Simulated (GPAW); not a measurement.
# How the plane-wave cutoff moves the magnetism of 1 ML Co on Mo(001), 2 substrate layers

Wanted: the cheapest choice of the plane-wave cutoff that holds the magnetic results of 1 ML Co on Mo(001), 2 substrate layers.

Calculated with GPAW 26.7.0; LDA; plane waves with GPAW's PAW setups, scalar-relativistic.

This is a report of a sequence of runs, with most program output left out.

## (1) Set-up

The cell holds 3 atoms: 2 Mo and 1 Co. Its edges and angles: a = 3.147 Å, b = 3.147 Å, c = 16.943 Å, α = 90.0°, β = 90.0°, γ = 90.0°. pseudomorphic film on the substrate's lattice, hard-sphere layer spacings, unrelaxed, 14 A of vacuum. Vacuum lies along c.

## (2) Rung 1 (250 eV), start ferro +

The ladder starts at a low cutoff and climbs, to see from where on the results stand still.

The input, order1.py:

```python
import json
import numpy as np
from ase import Atoms
from ase.parallel import paropen, parprint
from gpaw import GPAW

atoms = Atoms(['Mo', 'Mo', 'Co'],
    cell=[[3.14683, 0.0, 0.0],
         [0.0, 3.14683, 0.0],
         [0.0, 0.0, 16.942539]],
    scaled_positions=[[0.0, 0.0, 0.413161],
         [0.5, 0.5, 0.506029],
         [0.0, 0.0, 0.586839]],
    pbc=True,
    magmoms=[0.0, 0.0, 2.0])
atoms.calc = GPAW(mode={'name': 'pw', 'ecut': 250},
    xc='LDA',
    kpts={'size': (8, 8, 1), 'gamma': True},
    occupations={'name': 'fermi-dirac', 'width': 0.1},
    convergence={'density': 1e-05, 'energy': 1e-05},
    maxiter=200,
    symmetry={'tolerance': 1e-4},
    txt='order1.txt')
e = atoms.get_potential_energy(force_consistent=True)
res = {'free_energy': e, 'energy_sigma0': atoms.get_potential_energy(), 'fermi_energy': atoms.calc.get_fermi_level()}
res['moments'] = atoms.get_magnetic_moments().tolist()
res['total'] = atoms.get_magnetic_moment()
parprint('site moments (muB):', np.round(res['moments'], 3))
parprint(f"total moment: {res['total']:.3f} muB")
parprint(f'free energy: {e:.6f} eV')
atoms.calc.write('order1.gpw')
with paropen('results.json', 'w') as f:
    json.dump(res, f)
```

Started as:

```bash
$ OMP_NUM_THREADS=1 mpirun -n 2 gpaw python order1.py > order1.log
```

The job ended after 27 s (2 MPI ranks of Arm Neoverse V1, shared host; peak memory 0.36 GiB; 54 s of CPU time).

Spin moment in the augmentation sphere by atom:

| atom | spin moment in the augmentation sphere (μB) |
| --- | --- |
| Mo1 | 0.06 |
| Mo2 | -0.01 |
| Co3 | 1.15 |

This step gave:

```yaml
magnetization: 1.269 μB
final_state: ferromagnetic
```

After 25 cycles the largest moment stands at 1.15 μB.

## (3) Rung 1 (250 eV), start antiferro q=(1/2,1/2,0) +-

The second start gives the energy difference between the two end states, the quantity that is followed up the ladder. Its q is in fractions of the reciprocal vectors of the first run's cell.

The input, order2.py:

```python
import json
import numpy as np
from ase import Atoms
from ase.parallel import paropen, parprint
from gpaw import GPAW

atoms = Atoms(['Mo', 'Mo', 'Mo', 'Mo', 'Co', 'Co'],
    cell=[[6.29366, 0.0, 0.0],
         [3.14683, 3.14683, 0.0],
         [0.0, 0.0, 16.942539]],
    scaled_positions=[[0.0, 0.0, 0.413161],
         [0.5, 0.0, 0.413161],
         [0.0, 0.5, 0.506029],
         [0.5, 0.5, 0.506029],
         [0.0, 0.0, 0.586839],
         [0.5, 0.0, 0.586839]],
    pbc=True,
    magmoms=[0.0, 0.0, 0.0, 0.0, 2.0, -2.0])
atoms.calc = GPAW(mode={'name': 'pw', 'ecut': 250},
    xc='LDA',
    kpts={'size': (4, 8, 1), 'gamma': True},
    occupations={'name': 'fermi-dirac', 'width': 0.1},
    convergence={'density': 1e-05, 'energy': 1e-05},
    maxiter=200,
    symmetry={'tolerance': 1e-4},
    txt='order2.txt')
e = atoms.get_potential_energy(force_consistent=True)
res = {'free_energy': e, 'energy_sigma0': atoms.get_potential_energy(), 'fermi_energy': atoms.calc.get_fermi_level()}
res['moments'] = atoms.get_magnetic_moments().tolist()
res['total'] = atoms.get_magnetic_moment()
parprint('site moments (muB):', np.round(res['moments'], 3))
parprint(f"total moment: {res['total']:.3f} muB")
parprint(f'free energy: {e:.6f} eV')
atoms.calc.write('order2.gpw')
with paropen('results.json', 'w') as f:
    json.dump(res, f)
```

Started as:

```bash
$ OMP_NUM_THREADS=1 mpirun -n 2 gpaw python order2.py > order2.log
```

The job ended after 2.2 min (2 MPI ranks; peak memory 0.54 GiB).

Spin moment in the augmentation sphere by atom:

| atom | spin moment in the augmentation sphere (μB) |
| --- | --- |
| Mo1 | 0.19 |
| Mo2 | -0.19 |
| Mo3 | 0.00 |
| Mo4 | 0.00 |
| Co5 | 1.54 |
| Co6 | -1.54 |

This step gave:

| Quantity | Value |
| --- | --- |
| magnetization | 0 μB |
| final state | antiferromagnetic |

This start lies -81.6 meV a seeded atom from the first; its largest moment is 1.54 μB.

## (4) Rung 2 (325 eV), start ferro +

order1.py is the script of step 2 with these lines changed:

```diff
@@ -15,3 +15,3 @@
     magmoms=[0.0, 0.0, 2.0])
-atoms.calc = GPAW(mode={'name': 'pw', 'ecut': 250},
+atoms.calc = GPAW(mode={'name': 'pw', 'ecut': 325},
     xc='LDA',
```

Started as:

```bash
$ OMP_NUM_THREADS=1 mpirun -n 2 gpaw python order1.py > order1.log
```

It took 35 s on 2 MPI ranks; peak memory 0.4 GiB.

This step gave:

```
magnetization  : 1.314 μB
final state    : ferromagnetic
largest moment : 1.176 μB
```

The largest moment moves by +0.03 μB from rung 1, at 1.3 times its CPU time.

## (5) Rung 2 (325 eV), start antiferro q=(1/2,1/2,0) +-

order2.py is the script of step 3 with these lines changed:

```diff
@@ -18,3 +18,3 @@
     magmoms=[0.0, 0.0, 0.0, 0.0, 2.0, -2.0])
-atoms.calc = GPAW(mode={'name': 'pw', 'ecut': 250},
+atoms.calc = GPAW(mode={'name': 'pw', 'ecut': 325},
     xc='LDA',
```

Started as:

```bash
$ OMP_NUM_THREADS=1 mpirun -n 2 gpaw python order2.py > order2.log
```

It took 4.6 min on 2 MPI ranks; peak memory 0.65 GiB.

Read from the output:

```
magnetization  : 0 μB
final state    : antiferromagnetic
largest moment : 1.545 μB
```

This start lies -81.4 meV a seeded atom from the first, a change of +0.2 meV since rung 1; its largest moment is 1.55 μB.

## (6) Rung 3 (400 eV), start ferro +

order1.py is the script of step 4 with these lines changed:

```diff
@@ -15,3 +15,3 @@
     magmoms=[0.0, 0.0, 2.0])
-atoms.calc = GPAW(mode={'name': 'pw', 'ecut': 325},
+atoms.calc = GPAW(mode={'name': 'pw', 'ecut': 400},
     xc='LDA',
```

Started as:

```bash
$ OMP_NUM_THREADS=1 mpirun -n 2 gpaw python order1.py > order1.log
```

Run time: 43 s. Hardware: 2 MPI ranks; peak memory 0.44 GiB; 85 s of CPU time.

This step gave:

```
magnetization  : 1.314 μB
final state    : ferromagnetic
largest moment : 1.178 μB
```

The largest moment is that of rung 2, at 1.2 times its CPU time.

## (7) Rung 3 (400 eV), start antiferro q=(1/2,1/2,0) +-

order2.py is the script of step 5 with these lines changed:

```diff
@@ -18,3 +18,3 @@
     magmoms=[0.0, 0.0, 0.0, 0.0, 2.0, -2.0])
-atoms.calc = GPAW(mode={'name': 'pw', 'ecut': 325},
+atoms.calc = GPAW(mode={'name': 'pw', 'ecut': 400},
     xc='LDA',
```

Started as:

```bash
$ OMP_NUM_THREADS=1 mpirun -n 2 gpaw python order2.py > order2.log
```

Wall time 4 min (2 MPI ranks); peak memory 0.76 GiB.

Read from the output:

```yaml
magnetization: 0 μB
final_state: antiferromagnetic
largest_moment: 1.546 μB
```

This start lies -81.1 meV a seeded atom from the first, a change of +0.2 meV since rung 2; its largest moment is 1.55 μB.

## (8) Rung 4 (500 eV), start ferro +

order1.py is the script of step 6 with these lines changed:

```diff
@@ -15,3 +15,3 @@
     magmoms=[0.0, 0.0, 2.0])
-atoms.calc = GPAW(mode={'name': 'pw', 'ecut': 400},
+atoms.calc = GPAW(mode={'name': 'pw', 'ecut': 500},
     xc='LDA',
```

Started as:

```bash
$ OMP_NUM_THREADS=1 mpirun -n 2 gpaw python order1.py > order1.log
```

Wall time 79 s (2 MPI ranks); peak memory 0.51 GiB.

Numbers from this step:

```
magnetization  : 1.312 μB
final state    : ferromagnetic
largest moment : 1.180 μB
```

The largest moment is that of rung 3, at 1.9 times its CPU time.

## (9) Rung 4 (500 eV), start antiferro q=(1/2,1/2,0) +-

order2.py is the script of step 7 with these lines changed:

```diff
@@ -18,3 +18,3 @@
     magmoms=[0.0, 0.0, 0.0, 0.0, 2.0, -2.0])
-atoms.calc = GPAW(mode={'name': 'pw', 'ecut': 400},
+atoms.calc = GPAW(mode={'name': 'pw', 'ecut': 500},
     xc='LDA',
```

Started as:

```bash
$ OMP_NUM_THREADS=1 mpirun -n 2 gpaw python order2.py > order2.log
```

Elapsed: 9.8 min, on 2 MPI ranks; peak memory 0.99 GiB; 20 min of CPU time.

This step gave:

```yaml
magnetization: 0 μB
final_state: antiferromagnetic
largest_moment: 1.548 μB
```

This start lies -80.9 meV a seeded atom from the first, a change of +0.3 meV since rung 3; its largest moment is 1.55 μB.

## (10) Rung 5 (650 eV), start ferro +

order1.py is the script of step 8 with these lines changed:

```diff
@@ -15,3 +15,3 @@
     magmoms=[0.0, 0.0, 2.0])
-atoms.calc = GPAW(mode={'name': 'pw', 'ecut': 500},
+atoms.calc = GPAW(mode={'name': 'pw', 'ecut': 650},
     xc='LDA',
```

Started as:

```bash
$ OMP_NUM_THREADS=1 mpirun -n 2 gpaw python order1.py > order1.log
```

The job ended after 87 s (2 MPI ranks; peak memory 0.61 GiB; 2.9 min of CPU time).

This step gave:

- magnetization: 1.311 μB
- final state: ferromagnetic
- largest moment: 1.180 μB

The largest moment is that of rung 4, at 1.1 times its CPU time.

## (11) Rung 5 (650 eV), start antiferro q=(1/2,1/2,0) +-

order2.py is the script of step 9 with these lines changed:

```diff
@@ -18,3 +18,3 @@
     magmoms=[0.0, 0.0, 0.0, 0.0, 2.0, -2.0])
-atoms.calc = GPAW(mode={'name': 'pw', 'ecut': 500},
+atoms.calc = GPAW(mode={'name': 'pw', 'ecut': 650},
     xc='LDA',
```

Started as:

```bash
$ OMP_NUM_THREADS=1 mpirun -n 2 gpaw python order2.py > order2.log
```

Wall time 9.6 min (2 MPI ranks); peak memory 1.3 GiB; 19 min of CPU time.

Numbers from this step:

```
magnetization  : 0 μB
final state    : antiferromagnetic
largest moment : 1.548 μB
```

This start lies -80.9 meV a seeded atom from the first, a change of -0.1 meV since rung 4; its largest moment is 1.55 μB.

## (12) Rung 6 (800 eV), start ferro +

order1.py is the script of step 10 with these lines changed:

```diff
@@ -15,3 +15,3 @@
     magmoms=[0.0, 0.0, 2.0])
-atoms.calc = GPAW(mode={'name': 'pw', 'ecut': 650},
+atoms.calc = GPAW(mode={'name': 'pw', 'ecut': 800},
     xc='LDA',
```

Started as:

```bash
$ OMP_NUM_THREADS=1 mpirun -n 2 gpaw python order1.py > order1.log
```

Run time: 2.3 min. Hardware: 2 MPI ranks; peak memory 0.7 GiB; 4.6 min of CPU time.

Read from the output:

- magnetization: 1.312 μB
- final state: ferromagnetic
- largest moment: 1.180 μB

The largest moment is that of rung 5, at 1.6 times its CPU time.

## (13) Rung 6 (800 eV), start antiferro q=(1/2,1/2,0) +-

order2.py is the script of step 11 with these lines changed:

```diff
@@ -18,3 +18,3 @@
     magmoms=[0.0, 0.0, 0.0, 0.0, 2.0, -2.0])
-atoms.calc = GPAW(mode={'name': 'pw', 'ecut': 650},
+atoms.calc = GPAW(mode={'name': 'pw', 'ecut': 800},
     xc='LDA',
```

Started as:

```bash
$ OMP_NUM_THREADS=1 mpirun -n 2 gpaw python order2.py > order2.log
```

It took 13 min on 2 MPI ranks; peak memory 1.6 GiB.

Read from the output:

- magnetization: 0 μB
- final state: antiferromagnetic
- largest moment: 1.548 μB

This start lies -80.9 meV a seeded atom from the first, a change of -0.0 meV since rung 5; its largest moment is 1.55 μB.

## (14) Another try

A slip in the input shows what the program catches and what it lets pass.

The input, run.py:

```python
import json
import numpy as np
from ase import Atoms
from ase.parallel import paropen, parprint
from gpaw import GPAW

atoms = Atoms(['Mo', 'Mo', 'Co'],
    cell=[[3.14683, 0.0, 0.0],
         [0.0, 3.14683, 0.0],
         [0.0, 0.0, 16.942539]],
    scaled_positions=[[0.0, 0.0, 0.413161],
         [0.5, 0.5, 0.506029],
         [0.0, 0.0, 0.586839]],
    pbc=True,
    magmoms=[0.0, 0.0, 2.0])
atoms.calc = GPAW(mode={'name': 'pw', 'ecut': 550},
    xc='LDA',
    kpts={'size': (8, 8, 1), 'gamma': True},
    occupation={'name': 'fermi-dirac', 'width': 0.1},
    convergence={'density': 1e-05, 'energy': 1e-05},
    maxiter=60,
    symmetry={'tolerance': 1e-4},
    txt='run.txt')
e = atoms.get_potential_energy(force_consistent=True)
res = {'free_energy': e, 'energy_sigma0': atoms.get_potential_energy(), 'fermi_energy': atoms.calc.get_fermi_level()}
res['moments'] = atoms.get_magnetic_moments().tolist()
res['total'] = atoms.get_magnetic_moment()
parprint('site moments (muB):', np.round(res['moments'], 3))
parprint(f"total moment: {res['total']:.3f} muB")
parprint(f'free energy: {e:.6f} eV')
atoms.calc.write('run.gpw')
with paropen('results.json', 'w') as f:
    json.dump(res, f)
```

Started as:

```bash
$ OMP_NUM_THREADS=1 mpirun -n 2 gpaw python run.py > run.log
```

It took 12 s on 2 MPI ranks; peak memory 0.26 GiB.

The input was rejected at the start.

The program's message: “TypeError: GPAW() got an unexpected keyword argument 'occupation'”

A key was misspelt on purpose.

The name must match the manual letter for letter.

## (15) Side by side

Ladder, by row:

| rung | cutoff (eV) | state from the first start | state from the second start | second less first (meV a seeded atom) | moment, first (μB) | moment, second (μB) | CPU time (s) |
| --- | --- | --- | --- | --- | --- | --- | --- |
| 1 | 250 | ferromagnetic | antiferromagnetic | -81.59 | 1.148 | 1.537 | 321.6 |
| 2 | 325 | ferromagnetic | antiferromagnetic | -81.35 | 1.176 | 1.545 | 624.1 |
| 3 | 400 | ferromagnetic | antiferromagnetic | -81.12 | 1.178 | 1.546 | 563 |
| 4 | 500 | ferromagnetic | antiferromagnetic | -80.86 | 1.18 | 1.548 | 1338 |
| 5 | 650 | ferromagnetic | antiferromagnetic | -80.91 | 1.18 | 1.548 | 1326 |
| 6 | 800 | ferromagnetic | antiferromagnetic | -80.92 | 1.18 | 1.548 | 1886 |

## (16) What came out

- range of the moment in the table, second start: 1.54 to 1.55 μB
- range of CPU time: 5.4 min to 31 min
- range of the energy difference: -81.6 to -80.9 meV a seeded atom
- first rung from which all stay within 4.0 meV of the last: 1

In words: From rung 1 on the result stays within 0.66 meV of the last rung, inside the margin of 4.0 meV set for it, at 17 % of the last rung's cost. The second start ends lower on every rung of the table; whether functional and cell give the true order is another question.

[Logs and program files are shortened in this print: banners, set-up blocks, solver, clock and traceback lines can be left out without a mark of their own.]

[Logs are printed without paths, hosts, clocks, repeated set-up lines and the standing remarks that a program may print on its own settings, such as how far it seeks lower states.]

[Hosts, paths, dates, database ids (printed as entryN), source tags and the programs' standing remarks are cut or masked in the printed files.]

[Where a cell is said to come from a database of computed structures, the database is the Materials Project.]
